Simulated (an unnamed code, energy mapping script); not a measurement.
# GdTe in the rock-salt structure: exchange couplings from total energies

How strongly do the moments of GdTe in the rock-salt structure couple under PBEsol+U (1.98 eV)? The plan is to run several orders and fit a Heisenberg model.

Main program and level: unnamed code; PBEsol with U = 1.98 eV on Gd f, ortho-atomic projectors; plane waves, U on orthogonalised atomic orbitals unless named otherwise, collinear spin, no spin–orbit coupling.

## 1. Starting point

It takes space group Fm-3m (No. 225, cubic). The conventional cell has a = 6.139 Å, b = 6.139 Å, c = 6.139 Å, α = 90.00°, β = 90.00°, γ = 90.00°. Nearest to Gd lie 6 Te at 3.07 Å. Nearest to Te lie 6 Gd at 3.07 Å. rocksalt prototype, lattice guessed from radii. Farther neighbours and most contacts between anions are not listed.

This cell was built for the study (rocksalt prototype, lattice guessed from radii), not taken from an experiment; the compound need not form in this structure.

The cell was relaxed beforehand in the unnamed code under PBEsol with U = 6 eV on Gd f, ortho-atomic projectors, from parallel moments.

The U corrects the self-interaction that lets semilocal functionals spread d and f electrons too far. Its value here is typed, not computed.

## 2. Which atoms carry moments

One run in the crystal's own cell, under PBEsol with U = 4.8 eV on Gd f, ortho-atomic projectors, shows which elements keep a moment. Transition or f elements with 0.3 μB or more enter the spin model; moments induced on other atoms do not.

Input file input.yaml:

```yaml
crystal:
  lattice:
    - [0.0, 3.069465615, 3.069465615]
    - [3.069465615, 0.0, 3.069465615]
    - [3.069465615, 3.069465615, 0.0]
  atoms:
    - { symbol: Gd, position: [0.0, 0.0, 0.0], spin: 7.0 }
    - { symbol: Te, position: [0.5, 0.5, 0.5] }
magnetization:
  spin_polarized: true
kpoints:
  mp_grid: { grid: [7, 7, 7] }
hamiltonian:
  xc: pbesol
  hubbard:
    sites: [{ species: Gd, l: f, u_eff: 4.8 }]
    projectors: ortho-atomic
scf:
  occupations: { method: fermi_dirac, width: 0.05 }
output:
  eigenvalues: true
```

Launch:

```console
$ dft run input.yaml --threads 4 --pin off --max-ram 8192MiB --backend cpu --events-out ev --progress --plain --runs-dir out
```

Numbers of over 12 decimals in the logs are rounded to 6 here.

The program printed:

```text
Engine: dft, aarch64-unknown-linux-gnu
Pseudopotentials: kind: paw
Pseudopotential: Gd, paw, valence charge 18, recommended cutoff 420 eV (normal), Gd.paw
Pseudopotential: Te, paw, valence charge 16, recommended cutoff 420 eV (normal), Te.paw
Functional definition: PBEsol
  exchange = pbesol_x
  correlation = pbesol_c
Crystal: 2 atoms, lattice volume = 57.839 Å³
Basis set: ecut = 420 eV, 1139 PW (Γ)
Bands: 25, of which v1, the nominal top of the filled ones, is band 17 counted from 1 (16 counted from 0)
Symmetry: 48 space group operations
Space group: Fm-3m (ITA 225), of the structure as read, at distance tolerance 3.9e-5 Å
Magnetic group: BNS 225.116 (UNI 1618), of the structure as read, at distance tolerance 3.9e-5 Å
k-points: 20 of 343
Non-local potential: Gd, projectors of the file, l = 0: 3, l = 1: 2, l = 2: 2, l = 3: 3
Non-local potential: Te, projectors of the file, l = 0: 2, l = 1: 2, l = 2: 2, l = 3: 2
PAW form: soft (Blöchl's): semilocal exchange-correlation on the pseudo side does not see the compensation charge
PAW frozen core: Gd, regenerated for the run's functional, and the local potential with it (the file was generated under x = pbe(κ = 0.804, μ = 0.219515), c = pbe(β = 0.066725))
PAW frozen core: Te, regenerated for the run's functional, and the local potential with it (the file was generated under x = pbe(κ = 0.804, μ = 0.219515), c = pbe(β = 0.066725))
PAW one-centre angular grid: Gd, 590 points (default); XC on 64 Gauss nodes
PAW one-centre angular grid: Te, 590 points (default); XC on 64 Gauss nodes
Initial density: superposition of atomic densities (chi_scale 0.1, normalization cell, long waves kept (reshape's long-wave potential 0.00 eV rms))
Starting moments: Σ|m| = 7 μB on 1 of 2 sites
Initial wavefunctions: pseudopotential atomic-orbital guess
Functional: x = pbesol(κ = 0.804, μ = 0.123457), c = pbesol(β = 0.046)
SCF iter   1: F=—  HF=-16132.389114 eV  |F-HF|=—  |Δ(HF+E_count)|=         —  Δρ=3.09e-2 (↑3.09e-2 ↓2.09e-2)  dr2=2.10e0  dr2_m=1.26e-1  M=6.948 μB ∫|m|=7.042 μB  β_m=0.30  ethr=3.10e-3  ⟨swp⟩=6.2  Hψ=9742  notcnv=0  defer=1
Mixer restart at iter 1: flushing history
automatic band count: the SCF goes on with 29 bands, as 25 were too few: the levels above may hold too much charge
preconditioner: auto → Kerker (q_TF=auto, 2.497 Å⁻¹)  [metal: Δε(μ)=0.055 eV  Ē_g=10.210 eV  σ=0.050 eV  W_gap=0.26  n_scr=14 (ndim 8)  ℏωp=19.5 eV  f_vac=0.000  D(μ)=3.87/eV (n_scr^D=50)]
spin=Collinear: Kerker preconditioning applied to the charge; magnetization (m = ρ↑ − ρ↓) channel mixes plain (no charge-response kernel on spin).
[...]
SCF iter   6: F=—  HF=-16132.096649 eV  |F-HF|=—  |Δ(HF+E_count)|=   2.14e-3  Δρ=3.75e-4 (↑3.08e-4 ↓3.75e-4)  dr2=2.71e-4  dr2_m=1.16e-5  M=7.240 μB ∫|m|=7.330 μB  β_m=0.88  ethr=9.96e-6  ⟨swp⟩=2.1  Hψ=2241  notcnv=0  defer=110
SCF iter   7: F=—  HF=-16132.096882 eV  |F-HF|=—  |Δ(HF+E_count)|=   2.33e-4  Δρ=8.85e-5 (↑7.41e-5 ↓8.85e-5)  dr2=1.51e-5  dr2_m=1.36e-6  M=7.241 μB ∫|m|=7.332 μB  β_m=0.94  ethr=7.97e-7  ⟨swp⟩=2.0  Hψ=1819  notcnv=0  defer=110
SCF iter   8: F=—  HF=-16132.096886 eV  |F-HF|=—  |Δ(HF+E_count)|=   3.87e-6  Δρ=2.16e-5 (↑1.96e-5 ↓2.16e-5)  dr2=1.24e-6  dr2_m=5.19e-8  M=7.242 μB ∫|m|=7.334 μB  β_m=0.97  ethr=4.45e-8  ⟨swp⟩=2.5  Hψ=1684  notcnv=0  defer=110
SCF iter   9: F=—  HF=-16132.096886 eV  |F-HF|=—  |Δ(HF+E_count)|=   2.79e-7  Δρ=7.67e-6 (↑7.67e-6 ↓5.91e-6)  dr2=1.32e-7  dr2_m=6.12e-9  M=7.242 μB ∫|m|=7.334 μB  β_m=0.98  ethr=3.63e-9  ⟨swp⟩=2.0  Hψ=1610  notcnv=0  defer=110
SCF iter  10: F=-16132.096886 eV  HF=-16132.096886 eV  |F-HF|=3.67e-9  |Δ(HF+E_count)|=   4.65e-9  Δρ=5.23e-6 (↑2.17e-6 ↓5.23e-6)  dr2=9.59e-9  dr2_m=6.45e-9  M=7.242 μB ∫|m|=7.334 μB  ethr=2.94e-10  ⟨swp⟩=7.1  Hψ=4495  notcnv=0
SCF 1 converged in 10 iterations: F = -16132.096886 eV  dr2 = 9.59e-9
[...]
SCF converged after 10 iterations
Magnetization: 7.2421 μB (20.6210 up, 13.3790 down)
Absolute magnetization: 7.3349 μB (∫|ρ↑−ρ↓|, with the PAW one-centre terms)
Spin contamination: 0.0115 ħ² per cell (⟨S²⟩ above its minimum at these occupations)
Per-site moments (μB) at R_I (Å): [(7.115352, 1.266155), (-0.044063, 1.266155)]
Free energy (F): -16132.096886 eV
Harris-Foulkes:  -16132.096886 eV  (|F-HF|=3.67e-9)
Internal energy: -16132.088641 eV  (E = F + TS)
E sigma→0 (E₀):  -16132.092764 eV
Entropy (-TS):   -0.008245 eV (-4.123 meV/atom)
Fermi energy:    13.530688 eV
--- Per-component energies (eV) ---
  E_band       = -254.395855
  E_kinetic    = 588.585727
  E_local      = -3156.997546  (includes V_loc(G=0)·N_el)
  E_nonlocal   = -19.020413
  E_hartree    = 1597.267216
  E_xc         = -357.475777
  E_vxc        = -359.894341  (∫ρ·V_xc dr)
  E_hubbard    = 0.119024  (on-site DFT+U / exact-exchange correction)
  E_vhub       = -16.651161  (the Hubbard potential's part of the band-sum identity)
  E_paw        = -10930.674104  (= ΣΔE_a)
  E_vpaw       = -484.958823  (= ΣTr[D̂ρ^β])
  E_aug_tail   = -0.000149  (compensation charges beyond the density's cutoff)
  E_ewald      = -3854.928605
  E_core_change = 1.035986  (= ΣΔE_core)
  E_smearing   = -0.008245  (= −TS)
  E_closure    = -0.000000  (closes the sum)
  Σ components = -16132.096886   (vs F -16132.096886, Δ=0.00e0)
--- Band table (eV; the first three rows and the last of 40) ---
  k-point 0 ↑: bands = [... 13 lower, 4.9248, 4.9585, 4.9585, 4.9585, 11.5330, 11.5330, 11.5330, 12.9563, ... 8 higher]
  k-point 1 ↑: bands = [... 13 lower, 4.9293, 4.9523, 4.9523, 4.9589, 10.1866, 10.7513, 10.7513, 13.2798, ... 8 higher]
  k-point 2 ↑: bands = [... 13 lower, 4.9395, 4.9395, 4.9405, 4.9597, 8.4542, 9.8190, 9.8190, 13.7019, ... 8 higher]
  k-point 19 ↓: bands = [... 13 lower, 13.9689, 14.6317, 14.9030, 14.9040, 14.9168, 14.9932, 15.0109, 15.1659, ... 8 higher]
Occupation matrices written to <dir>
```

Wall time 1.7 s (4 threads of Arm Neoverse V2, shared host); peak memory 0.42 GiB; 5.3 s of CPU time.

In the SCF lines HF is the Harris–Foulkes energy and dr2 the Hartree energy of the density residual, in eV; the loop may stop once dr2 is under the threshold and the program's other checks hold. Hψ counts applications of the Hamiltonian.

Spin moment in the sphere by atom:

| atom | spin moment in the sphere (μB) |
| --- | --- |
| Gd1 | 7.12 |
| Te2 | -0.04 |

The run ends ferromagnetic; Gd carries the moments.

## 3. A run to fix the orbital filling

A corrected shell can settle in several orbital fillings. One parallel run, with an occupation width a fifth wider than the orders use, therefore is to supply the occupation matrices. All orders start from them.

input.yaml, the sections that differ from step 2:

```yaml
kpoints:
  mp_grid: { grid: [9, 9, 9] }
hamiltonian:
  xc: pbesol
  hubbard:
    sites: [{ species: Gd, l: f, u_eff: 1.98 }]
    projectors: ortho-atomic
scf:
  occupations: { method: fermi_dirac, width: 0.06 }
# crystal, magnetization, output: as in step 2
```

The program printed:

```text
[...]
Crystal: 2 atoms, lattice volume = 57.839 Å³
Basis set: ecut = 420 eV, 1139 PW (Γ)
Bands: 25, of which v1, the nominal top of the filled ones, is band 17 counted from 1 (16 counted from 0)
Symmetry: 48 space group operations
[...]
k-points: 35 of 729
[...]
Starting moments: Σ|m| = 7 μB on 1 of 2 sites
[...]
SCF iter   1: F=—  HF=-16132.899813 eV  |F-HF|=—  |Δ(HF+E_count)|=         —  Δρ=3.05e-2 (↑3.05e-2 ↓2.01e-2)  dr2=2.55e0  dr2_m=5.77e-2  M=6.814 μB ∫|m|=6.917 μB  β_m=0.30  ethr=3.10e-3  ⟨swp⟩=6.1  Hψ=17148  notcnv=0
[...]
SCF iter  11: F=-16132.225768 eV  HF=-16132.225768 eV  |F-HF|=3.59e-9  |Δ(HF+E_count)|=   5.13e-8  Δρ=2.69e-6 (↑7.26e-7 ↓2.69e-6)  dr2=4.37e-9  dr2_m=1.09e-9  M=7.049 μB ∫|m|=7.127 μB  ethr=8.13e-11  ⟨swp⟩=6.9  Hψ=8385  notcnv=0
SCF 1 converged in 11 iterations: F = -16132.225768 eV  dr2 = 4.37e-9
[...]
SCF converged after 11 iterations
Magnetization: 7.0489 μB (20.5244 up, 13.4756 down)
Absolute magnetization: 7.1278 μB (∫|ρ↑−ρ↓|, with the PAW one-centre terms)
[...]
Per-site moments (μB) at R_I (Å): [(6.975432, 1.266155), (-0.036663, 1.266155)]
Free energy (F): -16132.225768 eV
[...]
Internal energy: -16132.209971 eV  (E = F + TS)
E sigma→0 (E₀):  -16132.217870 eV
Entropy (-TS):   -0.015797 eV (-7.899 meV/atom)
Fermi energy:    13.425958 eV
[...]
--- Band table (eV; the first three rows and the last of 70) ---
  k-point 0 ↑: bands = [... 13 lower, 6.8964, 6.9312, 6.9312, 6.9312, 11.5521, 11.5521, 11.5521, 13.0412, ... 8 higher]
  k-point 1 ↑: bands = [... 13 lower, 6.8993, 6.9267, 6.9267, 6.9314, 10.6283, 11.0171, 11.0171, 13.2559, ... 8 higher]
  k-point 2 ↑: bands = [... 13 lower, 6.9068, 6.9160, 6.9160, 6.9320, 9.2367, 10.2246, 10.2246, 13.5528, ... 8 higher]
  k-point 34 ↓: bands = [... 13 lower, 13.6110, 13.8032, 13.9517, 13.9543, 13.9626, 14.0315, 14.0627, 14.7580, ... 8 higher]
Occupation matrices written to <dir>
```

It took 2.9 s on 4 threads; peak memory 0.47 GiB.

Read from the output:

```
final state                       : ferromagnetic
electrons in the corrected shells : 7.137 e
largest moment                    : 6.975 μB
```

## 4. Order 1: parallel, cell A of 4 atoms

The parallel order is the zero of energy for this cell and mesh.

Input file input.yaml:

```yaml
crystal:
  lattice:
    - [0.0, -3.069465615, -3.069465615]
    - [0.0, 3.069465615, -3.069465615]
    - [6.13893123, 0.0, 0.0]
  atoms:
    - { symbol: Gd, position: [0.5, 0.5, 0.5], spin: 7.0 }
    - { symbol: Gd, position: [0.0, 0.0, 0.0], spin: 7.0 }
    - { symbol: Te, position: [0.5, 0.5, 0.0] }
    - { symbol: Te, position: [0.0, 0.0, 0.5] }
magnetization:
  spin_polarized: true
kpoints:
  mp_grid: { grid: [7, 7, 5] }
hamiltonian:
  xc: pbesol
  hubbard:
    sites:
      - { species: Gd, l: f, u_eff: 1.98 }
      - { site: 0, l: f, u_eff: 1.98, starting_ns: [{ spin: up, occupation_matrix: gd1_major }, { spin: down, occupation_matrix: gd1_minor }] }
      - { site: 1, l: f, u_eff: 1.98, starting_ns: [{ spin: up, occupation_matrix: gd1_major }, { spin: down, occupation_matrix: gd1_minor }] }
    projectors: ortho-atomic
    occupation_matrices:
      gd1_major:
        matrix:
          - [0.999, 0.0, 0.0, 0.0, 0.0, 0.0, 0.0]
          - [0.0, 0.999, 0.0, 0.0, 0.0, 0.0, 0.0]
          - [0.0, 0.0, 0.999, 0.0, 0.0, 0.0, 0.0]
          - [0.0, 0.0, 0.0, 0.999, 0.0, 0.0, 0.0]
          - [0.0, 0.0, 0.0, 0.0, 0.999, 0.0, 0.0]
          - [0.0, 0.0, 0.0, 0.0, 0.0, 0.999, 0.0]
          - [0.0, 0.0, 0.0, 0.0, 0.0, 0.0, 0.999]
      gd1_minor:
        matrix:
          - [0.028, 0.0, 0.0, 0.0, 0.0, 0.0, 0.0]
          - [0.0, 0.019, 0.0, 0.0, 0.0, -0.007, 0.0]
          - [0.0, 0.0, 0.019, 0.0, 0.0, 0.0, 0.007]
          - [0.0, 0.0, 0.0, 0.013, 0.0, 0.0, 0.0]
          - [0.0, 0.0, 0.0, 0.0, 0.018, 0.0, 0.0]
          - [0.0, -0.007, 0.0, 0.0, 0.0, 0.023, 0.0]
          - [0.0, 0.0, 0.007, 0.0, 0.0, 0.0, 0.023]
scf:
  occupations: { method: fermi_dirac, width: 0.05 }
output:
  eigenvalues: true
  write_density: true
  write_potential: true
  elf: true
  volumetric_format: npy
```

The program printed:

```text
Warning: crystal.symmetry: narrowed to the stabiliser of the occupation matrices — unitary ops 32 → 16; lowered by the specified shells (site 0, l: f), (site 1, l: f); largest admitted image defect 4.4e-16, smallest excluded 7.2e-4 — at a rounding scale rather than a splitting's, so precision (not physics) most likely lowered the group: (i) a fixed point transcribed at too few decimals — re-emit the block at full precision (to 7 decimals or more, rounded to nearest) from a symmetrised source (a converged report's `n_mat` / `n_mat_spinor`) (of a frozen-density pass: in the run whose state it reads); [rest of the remark cut]
[...]
Crystal: 4 atoms, lattice volume = 115.677 Å³
Basis set: ecut = 420 eV, 2277 PW (Γ)
Bands: 50, of which v1, the nominal top of the filled ones, is band 34 counted from 1 (33 counted from 0)
Symmetry: 16 space group operations
k-points: 48 of 245
[...]
Starting moments: Σ|m| = 14 μB on 2 of 4 sites
[...]
SCF iter   1: F=—  HF=-32266.162730 eV  |F-HF|=—  |Δ(HF+E_count)|=         —  Δρ=5.10e-2 (↑3.11e-2 ↓5.10e-2)  dr2=1.17e1  dr2_m=1.65e-1  M=12.585 μB ∫|m|=12.763 μB  β_m=0.30  ethr=3.10e-3  ⟨swp⟩=6.3  Hψ=17107  notcnv=0  defer=4
[...]
SCF iter   9: F=—  HF=-32264.431746 eV  |F-HF|=—  |Δ(HF+E_count)|=   4.25e-3  Δρ=6.32e-4 (↑6.32e-4 ↓4.67e-4)  dr2=7.30e-5  dr2_m=3.10e-4  M=14.053 μB ∫|m|=14.222 μB  β_m=0.30  ethr=1.38e-6  ⟨swp⟩=2.0  Hψ=7232  notcnv=0  defer=220
[...]
spin-set hold released at iteration 9 (site moments contracting): the magnetisation degrees of freedom join the quasi-Newton model from the next iteration; the mixer history was flushed
SCF iter  10: F=—  HF=-32264.434051 eV  |F-HF|=—  |Δ(HF+E_count)|=   2.30e-3  Δρ=4.97e-4 (↑3.91e-4 ↓4.97e-4)  dr2=2.35e-5  dr2_m=2.02e-4  M=14.049 μB ∫|m|=14.218 μB  β_m=0.65  ethr=1.07e-7  ⟨swp⟩=2.0  Hψ=7869  notcnv=0  defer=220
[...]
SCF iter  16: F=-32264.436551 eV  HF=-32264.436551 eV  |F-HF|=1.74e-9  |Δ(HF+E_count)|=   1.78e-8  Δρ=1.69e-6 (↑5.93e-7 ↓1.69e-6)  dr2=4.34e-9  dr2_m=8.26e-10  M=14.053 μB ∫|m|=14.220 μB  ethr=1.08e-10  ⟨swp⟩=1.0  Hψ=13050  notcnv=0
SCF 1 converged in 16 iterations: F = -32264.436551 eV  dr2 = 4.34e-9
[...]
SCF converged after 16 iterations
an eigenvalue changed by more than its tolerance at an iteration that met the thresholds in force, so the SCF went on 1 time: the last check found none over its tolerance
Magnetization: 14.0528 μB (41.0264 up, 26.9736 down)
Absolute magnetization: 14.2205 μB (∫|ρ↑−ρ↓|, with the PAW one-centre terms)
[...]
Per-site moments (μB) at R_I (Å): [(6.965000, 1.266155), (6.965000, 1.266155), (-0.038183, 1.266155), (-0.038183, 1.266155)]
Free energy (F): -32264.436551 eV
[...]
Internal energy: -32264.410128 eV  (E = F + TS)
E sigma→0 (E₀):  -32264.423340 eV
Entropy (-TS):   -0.026423 eV (-6.606 meV/atom)
Fermi energy:    13.473881 eV
[...]
--- Specified on-site occupations, and those of the state reported ---
  electrons in the specified blocks: 14.2720 specified, 14.2825 found
  site 0 (l=f) ↓: largest change of an orbital's occupation 0.0015; electrons 0.1430 specified, 0.1471 found; spectral distance 0.0025
[...]
site 1 (l=f) ↑: largest change of an orbital's occupation 0.0003; electrons 6.9930 specified, 6.9942 found; spectral distance 0.0006
[...]
--- Band table (eV; the first three rows and the last of 96) ---
  k-point 0 ↑: bands = [... 30 lower, 6.9559, 6.9568, 6.9568, 6.9605, 8.6424, 10.4573, 10.4573, 11.3938, ... 12 higher]
  k-point 1 ↑: bands = [... 30 lower, 6.9524, 6.9535, 6.9535, 6.9565, 8.4437, 10.3601, 10.4640, 10.4640, ... 12 higher]
  k-point 2 ↑: bands = [... 30 lower, 6.9432, 6.9451, 6.9451, 6.9464, 8.3730, 9.0173, 10.5370, 10.5370, ... 12 higher]
  k-point 47 ↓: bands = [... 30 lower, 13.9694, 13.9696, 13.9745, 13.9754, 13.9766, 13.9805, 14.0462, 14.0465, ... 12 higher]
Occupation matrices written to <dir>
```

It took 16 s on 4 threads; peak memory 0.79 GiB; 60 s of CPU time.

Spin moment in the sphere by atom:

| atom | spin moment in the sphere (μB) |
| --- | --- |
| Gd1 | 6.96 |
| Gd2 | 6.96 |
| Te3 | -0.04 |
| Te4 | -0.04 |

The run ends ferromagnetic.

Spin density in the ac plane of the conventional cell at fractional y = 0.000, with atoms of Gd and Te within 0.2 Å of it.

Values in e/Å³, 9 rows by 16 columns, each cell a mean:
```
 6  2  0  0  0  0  0  0  0  0  0  0  0  0  1  4
 0  0  0  0  0  0  0  0  0  0  0  0  0  0  0  0
 0  0  0  0  0  0  0  0  0  0  0  0  0  0  0  0
 0  0  0  0  0  0  0  2  3  1  0  0  0  0  0  0
 0  0  0  0  0  0  2  8 11  4  0  0  0  0  0  0
 0  0  0  0  0  0  0  1  1  0  0  0  0  0  0  0
 0  0  0  0  0  0  0  0  0  0  0  0  0  0  0  0
 0  0  0  0  0  0  0  0  0  0  0  0  0  0  0  0
 9  3  0  0  0  0  0  0  0  0  0  0  0  0  1  7
```
Columns run along a (6.1 Å), rows up along c (6.1 Å), edges of the conventional cell, whose origin can differ from the input's. Atoms in or near the plane, at fractional coordinates: Gd at (0.50, 0.50), Gd at (0.00, 0.00), Te at (0.00, 0.50), Te at (0.50, 0.00).

ELF in the ac plane of the conventional cell at fractional y = 0.000, with atoms of Gd and Te within 0.2 Å of it. It is the smooth field of the valence electrons, not physical close to the nuclei.

Ten even steps from '0' (0.02) to '9' (0.80), each cell a mean:
```
79824752004762598
99513764346761379
64213677677751135
22112456666531112
66542112221113566
67762124553115777
35773159997316764
02573289789526740
11573389479526630
13673279999426742
56773137885215765
77752112321114677
44322233333222334
32112577777641112
86313776557751258
99624763125762499
49834751003662697
```
Columns run along a (6.1 Å), rows up along c (6.1 Å), edges of the conventional cell, whose origin can differ from the input's. Atoms in or near the plane, at fractional coordinates: Gd at (0.50, 0.50), Gd at (0.00, 0.00), Te at (0.00, 0.50), Te at (0.50, 0.00).

(Continued in part 2 of 3.)

[Logs and program files are shortened in this print: banners, set-up blocks, solver, clock and traceback lines can be left out without a mark of their own.]

[Logs are printed without paths, hosts, clocks, repeated set-up lines and the standing remarks that a program may print on its own settings, such as how far it seeks lower states.]

[Hosts, paths, dates, database ids (printed as entryN), source tags and the programs' standing remarks are cut or masked in the printed files.]

[Where a cell is said to come from a database of computed structures, the database is the Materials Project.]
